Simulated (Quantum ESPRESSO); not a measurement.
# CdTe: band edges, effective masses and transport, part 2 of 6

How do electrons and holes move in CdTe? Find the band edges, their curvature and the transport coefficients against doping.

Quantum ESPRESSO 7.5; DFT PBEsol, scalar-relativistic, plane waves, GBRV ultrasoft pseudopotentials.

So far, gap on the ground-state mesh (eV): step 2 (a first look on a coarse mesh) 0.648.

### 3. Relaxing the structure

Gaps and masses hang on the geometry, which is therefore relaxed at this level first.

The input, relax.in:

```
&control
   calculation = 'vc-relax'
   prefix = 'x'
   outdir = './tmp'
   pseudo_dir = './pseudo'
   tprnfor = .true.
   tstress = .true.
   forc_conv_thr = 2.0d-05
   etot_conv_thr = 1.0d-07
   nstep = 40
/
&system
   ibrav = 0
   nat = 2
   ntyp = 2
   ecutwfc = 40.0
   ecutrho = 240.0
   occupations = 'fixed'
   nbnd = 11
/
&electrons
   conv_thr = 1.0d-11
   mixing_beta = 0.7
   electron_maxstep = 100
/
&ions
/
&cell
   press_conv_thr = 0.1
/
ATOMIC_SPECIES
 Cd    112.4140  Cd.upf
 Te    127.6000  Te.upf
CELL_PARAMETERS angstrom
     0.000000000    3.241000000    3.241000000
     3.241000000    0.000000000    3.241000000
     3.241000000    3.241000000    0.000000000
ATOMIC_POSITIONS crystal
 Cd     0.000000000   0.000000000   0.000000000
 Te     0.250000000   0.250000000   0.250000000
K_POINTS automatic
 6 6 6 0 0 0
```

On the command line:

```console
$ OMP_NUM_THREADS=1 mpirun -n 4 pw.x -nk 4 -in relax.in > relax.out
```

The program printed:

```text
[banner, memory and clock lines left out]
Program PWSCF v.7.5

     Message from routine setup:
     using ibrav=0 with symmetry is DISCOURAGED, use correct ibrav instead

     G-vector sticks info

     bravais-lattice index     =            0
     lattice parameter (alat)  =       8.6615  a.u.
     unit-cell volume          =     459.4769 (a.u.)^3
     number of atoms/cell      =            2
     number of atomic types    =            2
     number of electrons       =        18.00
     number of Kohn-Sham states=           11
     kinetic-energy cutoff     =      40.0000  Ry
     charge density cutoff     =     240.0000  Ry
     scf convergence threshold =      1.0E-11
     mixing beta               =       0.7000
     number of iterations used =            8  plain     mixing
     energy convergence thresh.=      1.0E-07
     force convergence thresh. =      2.0E-05
     press convergence thresh. =      1.0E-01
     Exchange-correlation= SLA  PW   PSX  PSC
                           (   1   4  10   8   0   0   0)
     nstep                     =           40

     celldm(1)=   8.661496  celldm(2)=   0.000000  celldm(3)=   0.000000
     celldm(4)=   0.000000  celldm(5)=   0.000000  celldm(6)=   0.000000

     crystal axes: (cart. coord. in units of alat)
               a(1) = (   0.000000   0.707107   0.707107 )
               a(2) = (   0.707107   0.000000   0.707107 )
               a(3) = (   0.707107   0.707107   0.000000 )

     reciprocal axes: (cart. coord. in units 2 pi/alat)
               b(1) = ( -0.707107  0.707107  0.707107 )
               b(2) = (  0.707107 -0.707107  0.707107 )
               b(3) = (  0.707107  0.707107 -0.707107 )

     PseudoPot. # 1 for Cd read from file:
     ./pseudo/Cd.upf
     Pseudo is Ultrasoft + core correction, Zval = 12.0
     Using radial grid of  889 points,  6 beta functions with:
                l(1) =   0
                l(2) =   0
                l(3) =   1
                l(4) =   1
                l(5) =   2
                l(6) =   2
     Q(r) pseudized with  6 coefficients,  rinner =    1.000   1.000   1.000
                                                       1.000   1.000

     PseudoPot. # 2 for Te read from file:
     ./pseudo/Te.upf
     Pseudo is Ultrasoft + core correction, Zval =  6.0
     Using radial grid of  891 points,  5 beta functions with:
                l(1) =   0
                l(2) =   0
                l(3) =   1
                l(4) =   1
                l(5) =   2
     Q(r) pseudized with  6 coefficients,  rinner =    1.800   1.800   1.800
                                                       1.800   1.800

     atomic species   valence    mass     pseudopotential
     Cd               12.00   112.41400     Cd( 1.00)
     Te                6.00   127.60000     Te( 1.00)

     24 Sym. Ops. (no inversion) found

   Cartesian axes

     site n.     atom                  positions (alat units)
         1        Cd     tau(   1) = (   0.0000000   0.0000000   0.0000000  )
         2        Te     tau(   2) = (   0.3535534   0.3535534   0.3535534  )

     number of k points=    16
                       cart. coord. in units 2pi/alat
        k(    1) = (   0.0000000   0.0000000   0.0000000), wk =   0.0092593
        k(    2) = (   0.1178511   0.1178511  -0.1178511), wk =   0.0740741
        k(    3) = (   0.2357023   0.2357023  -0.2357023), wk =   0.0740741
        k(    4) = (  -0.3535534  -0.3535534   0.3535534), wk =   0.0370370
        k(    5) = (   0.2357023   0.0000000  -0.0000000), wk =   0.0555556
        k(    6) = (   0.3535534   0.1178511  -0.1178511), wk =   0.2222222
        k(    7) = (  -0.2357023  -0.4714045   0.4714045), wk =   0.2222222
        k(    8) = (  -0.1178511  -0.3535534   0.3535534), wk =   0.2222222
        k(    9) = (   0.0000000  -0.2357023   0.2357023), wk =   0.1111111
        k(   10) = (   0.4714045   0.0000000  -0.0000000), wk =   0.0555556
        k(   11) = (  -0.1178511  -0.5892557   0.5892557), wk =   0.2222222
        k(   12) = (  -0.0000000  -0.4714045   0.4714045), wk =   0.1111111
        k(   13) = (  -0.7071068   0.0000000   0.0000000), wk =   0.0277778
        k(   14) = (  -0.2357023  -0.4714045   0.7071068), wk =   0.2222222
        k(   15) = (  -0.1178511  -0.3535534   0.5892557), wk =   0.2222222
        k(   16) = (  -0.7071068   0.2357023   0.0000000), wk =   0.1111111

     Dense  grid:    28811 G-vectors     FFT dimensions: (  45,  45,  45)

     Smooth grid:    15665 G-vectors     FFT dimensions: (  36,  36,  36)

     Initial potential from superposition of free atoms

     starting charge      17.4998, renormalised to      18.0000

     negative rho (up, down):  2.236E-02 0.000E+00
     Starting wfcs are   13 randomized atomic wfcs

     per-process dynamical memory:    36.7 Mb

     Self-consistent Calculation

     iteration #  1     ecut=    40.00 Ry     beta= 0.70
     Davidson diagonalization with overlap
     ethr =  1.00E-02,  avg # of iterations =  2.5

     Threshold (ethr) on eigenvalues was too large:
     Diagonalizing with lowered threshold

     Davidson diagonalization with overlap
     ethr =  4.39E-04,  avg # of iterations =  2.0

     negative rho (up, down):  2.151E-02 0.000E+00

     total energy              =    -140.93752905 Ry
     estimated scf accuracy    <       0.08183622 Ry

     iteration #  2     ecut=    40.00 Ry     beta= 0.70
     Davidson diagonalization with overlap
     ethr =  4.55E-04,  avg # of iterations =  2.0

     negative rho (up, down):  2.217E-02 0.000E+00

     total energy              =    -140.96705278 Ry
     estimated scf accuracy    <       0.03997089 Ry

     iteration #  3     ecut=    40.00 Ry     beta= 0.70
     Davidson diagonalization with overlap
     ethr =  2.22E-04,  avg # of iterations =  2.0

     negative rho (up, down):  2.238E-02 0.000E+00

     total energy              =    -140.97422610 Ry
     estimated scf accuracy    <       0.00050011 Ry

     iteration #  4     ecut=    40.00 Ry     beta= 0.70
     Davidson diagonalization with overlap
     ethr =  2.78E-06,  avg # of iterations =  5.8

     negative rho (up, down):  2.237E-02 0.000E+00

     total energy              =    -140.97447570 Ry
     estimated scf accuracy    <       0.00023417 Ry

     iteration #  5     ecut=    40.00 Ry     beta= 0.70
     Davidson diagonalization with overlap
     ethr =  1.30E-06,  avg # of iterations =  2.0

     negative rho (up, down):  2.239E-02 0.000E+00

     total energy              =    -140.97451487 Ry
     estimated scf accuracy    <       0.00000589 Ry

     iteration #  6     ecut=    40.00 Ry     beta= 0.70
[...]
1.000   1.000

     PseudoPot. # 2 for Te read from file:
     ./pseudo/Te.upf
     Pseudo is Ultrasoft + core correction, Zval =  6.0
     Using radial grid of  891 points,  5 beta functions with:
                l(1) =   0
                l(2) =   0
                l(3) =   1
                l(4) =   1
                l(5) =   2
     Q(r) pseudized with  6 coefficients,  rinner =    1.800   1.800   1.800
                                                       1.800   1.800

     atomic species   valence    mass     pseudopotential
     Cd               12.00   112.41400     Cd( 1.00)
     Te                6.00   127.60000     Te( 1.00)

     24 Sym. Ops. (no inversion) found

   Cartesian axes

     site n.     atom                  positions (alat units)
         1        Cd     tau(   1) = (  -0.0000000   0.0000000   0.0000000  )
         2        Te     tau(   2) = (   0.3542843   0.3542843   0.3542843  )

     number of k points=    16
                       cart. coord. in units 2pi/alat
[...]
k(    9) = (   0.0000000  -0.2352160   0.2352160), wk =   0.1111111
        k(   10) = (   0.4704320  -0.0000000   0.0000000), wk =   0.0555556
        k(   11) = (  -0.1176080  -0.5880399   0.5880399), wk =   0.2222222
        k(   12) = (  -0.0000000  -0.4704320   0.4704320), wk =   0.1111111
        k(   13) = (  -0.7056479   0.0000000  -0.0000000), wk =   0.0277778
        k(   14) = (  -0.2352160  -0.4704320   0.7056479), wk =   0.2222222
        k(   15) = (  -0.1176080  -0.3528240   0.5880399), wk =   0.2222222
        k(   16) = (  -0.7056479   0.2352160   0.0000000), wk =   0.1111111

     Dense  grid:    29003 G-vectors     FFT dimensions: (  45,  45,  45)

     Smooth grid:    15665 G-vectors     FFT dimensions: (  36,  36,  36)

     Initial potential from superposition of free atoms

     starting charge      17.4998, renormalised to      18.0000

[...]
Starting wfcs are   13 randomized atomic wfcs

     per-process dynamical memory:    46.0 Mb

     Self-consistent Calculation

[...]
c_bands:  1 eigenvalues not converged
[...]
total energy              =    -140.97458235 Ry
[...]
iteration #  8     ecut=    40.00 Ry     beta= 0.70
     Davidson diagonalization with overlap
     ethr =  5.95E-09,  avg # of iterations =  2.8

[...]
total energy              =    -140.97458257 Ry
     estimated scf accuracy    <       0.00000009 Ry

     iteration #  9     ecut=    40.00 Ry     beta= 0.70
     Davidson diagonalization with overlap
     ethr =  5.19E-10,  avg # of iterations =  5.4

[...]
total energy              =    -140.97458267 Ry
     estimated scf accuracy    <       0.00000005 Ry

     iteration # 10     ecut=    40.00 Ry     beta= 0.70
     Davidson diagonalization with overlap
     ethr =  2.57E-10,  avg # of iterations =  2.1

     negative rho (up, down):  2.240E-02 0.000E+00

     total energy              =    -140.97458268 Ry
     estimated scf accuracy    <          1.5E-10 Ry

     iteration # 11     ecut=    40.00 Ry     beta= 0.70
     Davidson diagonalization with overlap
     ethr =  8.26E-13,  avg # of iterations =  9.1

     negative rho (up, down):  2.240E-02 0.000E+00

     total energy              =    -140.97458268 Ry
     estimated scf accuracy    <          3.4E-11 Ry

     iteration # 12     ecut=    40.00 Ry     beta= 0.70
     Davidson diagonalization with overlap
     ethr =  1.86E-13,  avg # of iterations =  2.0

     negative rho (up, down):  2.240E-02 0.000E+00

     total energy              =    -140.97458268 Ry
     estimated scf accuracy    <          1.4E-12 Ry

     iteration # 13     ecut=    40.00 Ry     beta= 0.70
     Davidson diagonalization with overlap
     ethr =  1.00E-13,  avg # of iterations =  1.2

     negative rho (up, down):  2.240E-02 0.000E+00

     total energy              =    -140.97458268 Ry
     estimated scf accuracy    <          1.7E-12 Ry

     iteration # 14     ecut=    40.00 Ry     beta= 0.70
     Davidson diagonalization with overlap
     ethr =  1.00E-13,  avg # of iterations =  1.0

     negative rho (up, down):  2.240E-02 0.000E+00

     total energy              =    -140.97458268 Ry
     estimated scf accuracy    <          1.1E-13 Ry

     iteration # 15     ecut=    40.00 Ry     beta= 0.70
     Davidson diagonalization with overlap
     ethr =  1.00E-13,  avg # of iterations =  1.0

     negative rho (up, down):  2.240E-02 0.000E+00

     End of self-consistent calculation

          k = 0.0000 0.0000 0.0000 (  1989 PWs)   bands (ev):

[...]
k = 0.1176 0.1176-0.1176 (  1976 PWs)   bands (ev):

[...]
k = 0.2352 0.2352-0.2352 (  1994 PWs)   bands (ev):

[...]
k =-0.3528-0.3528 0.3528 (  1946 PWs)   bands (ev):

[...]
k = 0.2352-0.0000 0.0000 (  1985 PWs)   bands (ev):

[...]
k = 0.3528 0.1176-0.1176 (  1974 PWs)   bands (ev):

[...]
k =-0.2352-0.4704 0.4704 (  1962 PWs)   bands (ev):

[...]
k =-0.1176-0.3528 0.3528 (  1977 PWs)   bands (ev):

[...]
k = 0.0000-0.2352 0.2352 (  1977 PWs)   bands (ev):

    -6.0129  -3.2200  -3.2059  -3.0537  -3.0093  -2.9763   2.1993   3.6805
     4.5952   7.5190   9.5344

          k = 0.4704-0.0000 0.0000 (  1980 PWs)   bands (ev):

    -5.8471  -3.1399  -3.1399  -3.0917  -2.9722  -2.8208   1.4442   3.4405
     3.4405   7.5652   7.9973

          k =-0.1176-0.5880 0.5880 (  1977 PWs)   bands (ev):

    -5.7500  -3.1386  -3.1185  -3.0660  -2.9725  -2.5735   0.8205   2.7743
     3.3072   7.6620   8.5555

          k =-0.0000-0.4704 0.4704 (  1963 PWs)   bands (ev):

    -5.7502  -3.1583  -3.1377  -3.0262  -2.9914  -2.5105   0.7813   2.3167
     3.6166   7.8915   9.9482

          k =-0.7056 0.0000-0.0000 (  1964 PWs)   bands (ev):

    -5.7180  -3.1056  -3.0948  -3.0948  -2.9627  -2.5290   0.6169   3.0740
     3.0740   7.4280   7.5108

          k =-0.2352-0.4704 0.7056 (  1982 PWs)   bands (ev):

    -5.8141  -3.1643  -3.1559  -3.0412  -2.9834  -2.6960   1.1357   2.8576
     3.6186   8.4269   8.9903

          k =-0.1176-0.3528 0.5880 (  1976 PWs)   bands (ev):

    -5.7502  -3.1567  -3.1408  -3.0236  -2.9928  -2.5098   0.7450   2.5423
     3.3344   8.5620   9.4670

          k =-0.7056 0.2352 0.0000 (  1964 PWs)   bands (ev):

    -5.7191  -3.1276  -3.1266  -3.0474  -2.9819  -2.4640   0.7011   2.7242
     2.8048   8.5628   8.6275

     highest occupied, lowest unoccupied level (ev):     4.9479    5.5777

!    total energy              =    -140.97458268 Ry
     estimated scf accuracy    <          2.9E-15 Ry

     The total energy is the sum of the following terms:
     one-electron contribution =     -46.73613842 Ry
     hartree contribution      =      35.79981087 Ry
     xc contribution           =     -53.39547898 Ry
     ewald contribution        =     -76.64277615 Ry

     convergence has been achieved in  15 iterations

     negative rho (up, down):  2.240E-02 0.000E+00

     Forces acting on atoms (cartesian axes, Ry/au):

     atom    1 type  1   force =    -0.00000000    0.00000000   -0.00000000
     atom    2 type  2   force =    -0.00000000    0.00000000   -0.00000000

     Total force =     0.000000     Total SCF correction =     0.000000

     Computing stress (Cartesian axis) and pressure

     negative rho (up, down):  2.240E-02 0.000E+00
          total   stress  (Ry/bohr**3)                   (kbar)     P=        0.12
   0.00000082  -0.00000000  -0.00000000            0.12       -0.00       -0.00
  -0.00000000   0.00000082   0.00000000           -0.00        0.12        0.00
  -0.00000000   0.00000000   0.00000082           -0.00        0.00        0.12

     XML data file, charge density, pseudopotentials, collected wavefunctions
```

The job ended after 19 s (4 MPI ranks of Arm Neoverse V1, shared host; peak memory 0.09 GiB; 74 s of CPU time).

The steps of the relaxation:

```
step  energy less that of the first step (eV)  largest force (eV/Å)  volume (Å³)
   1                                   0.0000                0.0000        68.09
   2                                  -0.0001                0.0000        68.18
   3                                  -0.0003                0.0000        68.29
   4                                  -0.0004                0.0000        68.45
   5                                  -0.0004                0.0000        68.51
   6                                  -0.0004                0.0000        68.51
   7                                  -0.0008                0.0000        68.51
```

```
conventional cell, symmetrised  before  after  change
                         a (Å)   6.482  6.495  +0.2 %
                         b (Å)   6.482  6.495  +0.2 %
                         c (Å)   6.482  6.495  +0.2 %
              volume (Å³/atom)   34.04  34.26  +0.6 %
```

Final coordinates:

```
Cd Te
1.0
     0.00000    3.24770    3.24770
     3.24770    0.00000    3.24770
     3.24770    3.24770    0.00000
Cd Te
1 1
Cartesian
  0.0000 0.0000 0.0000
  1.6239 1.6239 1.6239
```

Numbers from this step:

```
free energy                  : -1918.0569 eV
energy per atom              : -959.0285 eV
volume per atom              : 34.26 Å³
pressure                     : 0.01200 GPa
gap on the ground-state mesh : 0.6298 eV
```

The cell grew by 0.6 % in volume.

[end of part 2 of 6]

[Launcher and loader lines and one remark on files are left out of these logs.]

[Logs are printed without paths, hosts, clocks, repeated set-up lines and the standing remarks that a program may print on its own settings, such as how far it seeks lower states.]

[Hosts, paths, dates, database ids (printed as entryN), source tags and the programs' standing remarks are cut or masked in the printed files.]
